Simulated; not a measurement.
# WO2 monolayer (1T) under uniaxial strain along a, the zigzag direction, with the width clamped, part 3 of 3

Wanted: the shifts of the zone-centre modes of WO2 monolayer (1T) with strain.

DFT LDA, scalar-relativistic, plane waves, PAW; PAW set soft_1.

So far, highest optical mode at the zone centre (no LO-TO term) (cm⁻¹): step 5 (modes at rest) 627; step 7 (strain 5 %) 605.

## 8. Relaxation of a member: uniaxial strain of -3 % along a, the zigzag direction, with the width clamped (continued)

Relaxation path:

| step | energy less that of the first step (eV) | largest force component (eV/Å) |
| --- | --- | --- |
| 1 | 0.0000 | 0.1975 |
| 2 | -0.0033 | 0.0817 |
| 3 | -0.0039 | 0.0121 |
| 4 | -0.0039 | 0.0001 |
| 5 | -0.0039 | 0.0002 |

The run keeps the 4 symmetry operations that it works with, so distortions that break them were not tested.

The atoms that moved most (Å):

| atom | dx | dy | dz | length |
| --- | --- | --- | --- | --- |
| O2 | 0.000 | -0.014 | 0.009 | 0.017 |
| O3 | 0.000 | 0.014 | -0.009 | 0.017 |

Final coordinates:

```
W O
1.0
     2.76892    0.00000    0.00000
    -1.38446    2.47212    0.00000
     0.00000    0.00000   28.30800
W O
1 2
Direct
  0.00000 0.00000 0.35326
  0.32519 0.65039 0.39592
  0.67481 0.34961 0.31060
```

This step gave:

- area per atom: 2.282 Å²

The largest force component left is 0.20 meV/Å.

## 9. Zone-centre modes of the member: uniaxial strain of -3 % along a, the zigzag direction, with the width clamped

The zone-centre modes follow for uniaxial strain of -3 % along a, the zigzag direction, with the width clamped.

Contents of input.yaml:

```yaml
crystal:
  lattice:
    - [2.7689206997, 0.0, 0.0]
    - [-1.3844603499, 2.4721192442, 0.0]
    - [0.0, 0.0, 28.308]
  atoms:
    - { symbol: W, position: [0.0, 0.0, 0.3532570298] }
    - { symbol: O, position: [0.3251933096, 0.6503866192, 0.3959157897] }
    - { symbol: O, position: [0.6748066904, 0.3496133808, 0.3105982699] }
  periodic: [true, true, false]
kpoints:
  mp_grid: { grid: [18, 18, 1] }
hamiltonian:
  xc: lda
  pseudopotentials: { kind: paw, paw: { folder: soft_1 }, xc_functional: pbe }
scf:
  occupations: { method: methfessel_paxton, width: 0.2 }
output:
  eigenvalues: true
phonons:
  method: dfpt
```

Run with:

```console
dft run input.yaml --threads 4 --pin off --max-ram 16384MiB --backend cpu --events-out ev --progress --plain --runs-dir out
```

Numbers of over 12 decimals in the logs are rounded to 6 here.

The program printed:

```text
[...]
Crystal: 3 atoms, lattice volume = 193.771 Å³
Basis set: ecut = 420 eV, 3803 PW (Γ), exchange–correlation on 40×40×384 points (8 copies of the dense FFT grid, shifted against one another)
Bands: 17, of which v1, the nominal top of the filled ones, is band 13 counted from 1 (12 counted from 0)
Symmetry: 4 space group operations
[...]
k-point 2: bands = [... 9 lower, -10.7658, -10.4251, -9.9766, -7.2438, -6.0324, -5.7594, -2.1945, -1.7583]
  k-point 90: bands = [... 9 lower, -12.3469, -11.6356, -10.6133, -6.5285, -5.8922, -2.8716, -1.0207, -0.4385]
[...]
ASR residual: 4.433e-5 → 0.000e0 eV/Å²; symmetrization residual: 5.058e-6 eV/Å²
[...]
ASR residual per site (eV/Å²): 2.11e-5 4.43e-5 4.02e-5
  Γ frequencies (cm⁻¹): 0.00 0.00 0.00 353.61 377.75 412.84 434.82 615.86 633.84
[...]
[key lines of the parts left out:]
SCF converged after 9 iterations
Free energy (F): -11240.950952 eV
Fermi energy:    -6.399272 eV
```

Wall time 25 s (4 threads of AMD EPYC 9R45, shared host); peak memory 1.1 GiB; 95 s of CPU time.

This step gave:

```
sum-rule residual before enforcement                    : 4.43e-5 eV/Å²
highest optical mode at the zone centre (no LO-TO term) : 633.8 cm⁻¹
lowest optical zone-centre mode                         : 353.6 cm⁻¹
```

Patterns of degenerate modes are one choice out of their space. Modes at Γ, with each element's share of the kinetic energy:

| mode | frequency (cm⁻¹) | symmetry | W % | O % |
| --- | --- | --- | --- | --- |
| 1 | 0.0 | acoustic | 85 | 15 |
| 2 | 0.0 | acoustic | 85 | 15 |
| 3 | 0.0 | acoustic | 85 | 15 |
| 4 | 353.6 | Bu | 15 | 85 |
| 5 | 377.8 | Au | 15 | 85 |
| 6 | 412.8 | Bg | 0 | 100 |
| 7 | 434.8 | Ag | 0 | 100 |
| 8 | 615.9 | Bu | 15 | 85 |
| 9 | 633.8 | Ag | 0 | 100 |

The lowest optical mode is real, 354 cm⁻¹, and the highest lies at 633.8 cm⁻¹.

## 10. All members side by side

The members are set side by side, also those not shown above.

Energies are extrapolated to zero smearing, and E0 is that at rest; the cell is clamped and the atoms are relaxed; all runs use 18×18×1 k points and Methfessel-Paxton smearing of 0.2 eV. State of the crystal along the series:

| strain (%) | E - E0 (meV/atom) |
| --- | --- |
| -3 | 6.91 |
| -2 | 3.19 |
| -1 | 0.7764 |
| 0 | 0 |
| 1 | 0.7547 |
| 2 | 3.256 |
| 3 | 7.706 |
| 4 | 14.04 |
| 5 | 22.19 |

Optical modes are counted from below at rest and tracked from member to member by their patterns, and modes that stay within 0.3 cm⁻¹ of each other stand once; labels, where given, are those at rest, then, where named, those of the strained cell; the cell is clamped and the atoms are relaxed; all runs use 18×18×1 k points and Methfessel-Paxton smearing of 0.2 eV. Optical modes along the series:

| strain (%) | optical mode 1 Eu to Au single part (cm⁻¹) | optical mode 2 Eu to Bu single part (cm⁻¹) | optical mode 3 Eg to Ag single part (cm⁻¹) | optical mode 4 Eg to Bg single part (cm⁻¹) | optical mode 5 A2u to Bu (cm⁻¹) | optical mode 6 A1g to Ag (cm⁻¹) |
| --- | --- | --- | --- | --- | --- | --- |
| -3 | 377.8 | 353.6 | 434.8 | 412.8 | 615.9 | 633.8 |
| -2 | 369.4 | 354.3 | 428.4 | 410.9 | 603.5 | 632.5 |
| -1 | 361.5 | 355.7 | 424.8 | 410.6 | 594.2 | 630.8 |
| 0 | 354.9 | 354.9 | 411.7 | 411.7 | 586.4 | 627.1 |
| 1 | 350.8 | 353.6 | 409.9 | 413.4 | 579.4 | 624 |
| 2 | 344.3 | 352.8 | 411.8 | 411.4 | 572.8 | 620.2 |
| 3 | 335.2 | 350.7 | 404.8 | 406 | 566.5 | 615.5 |
| 4 | 327.2 | 347 | 398 | 399 | 560.7 | 610.4 |
| 5 | 320.6 | 342.5 | 397.4 | 390.3 | 555.3 | 604.9 |

Value and slope at zero strain of a cubic (a lower polynomial where under five rows exist) through the rows within 2 % of rest. Slopes at rest:

| mode | frequency (cm⁻¹) | shift per percent of strain (cm⁻¹) |
| --- | --- | --- |
| optical mode 1 Eu to Au single part | 355.4 | -5.03 |
| optical mode 2 Eu to Bu single part | 355 | -1.32 |
| optical mode 3 Eg to Ag single part | 414.1 | -8.54 |
| optical mode 4 Eg to Bg single part | 412 | 1.82 |
| optical mode 5 A2u to Bu | 586.4 | -7.33 |
| optical mode 6 A1g to Ag | 627.4 | -3.54 |

## 11. What came out

| Item | Value |
| --- | --- |
| members | 9 |
| highest optical mode at the zone centre (no LO-TO term), at rest | 627.1 cm⁻¹ |
| optical mode 3 Eg to Ag single part, shift per percent | -8.54 cm⁻¹ |
| optical mode 4 Eg to Bg single part, shift per percent | 1.82 cm⁻¹ |
| optical mode 5 A2u to Bu, shift per percent | -7.33 cm⁻¹ |
| optical mode 6 A1g to Ag, shift per percent | -3.54 cm⁻¹ |

**Reading.** The strain lowers the symmetry: the level at 411.7 cm⁻¹ splits, into 397.4 and 390.3 cm⁻¹ at +5 %. Within 2 % of rest several modes bend away from a straight line, so single slopes hold only near rest. The width is clamped, so the contraction across the strain that a free sheet shows is left out. These are harmonic frequencies at zero temperature: anharmonic shifts, linewidths and thermal expansion are left out. Spin-orbit coupling is left out, which can matter for the heavy elements here. With no gap, or one that is small against the smearing, the frequencies hang on the k mesh and the smearing, most of all near Kohn anomalies. A semilocal functional can close a gap that the real compound would have, so the metallic treatment may be an artefact of the level. The starting cell was built on a prototype and not taken from a measurement. The PAW files were made for PBE; the program adapts parts of them to the functional of the run, but their partial waves stay those of PBE, an approximation that was not tested in this session. Only the zone centre was solved, so an instability at another wavevector cannot show here.

[Logs are printed without paths, hosts, clocks, repeated set-up lines and the standing remarks that a program may print on its own settings, such as how far it seeks lower states.]

[Hosts, paths, dates, database ids (printed as entryN), source tags and the programs' standing remarks are cut or masked in the printed files.]
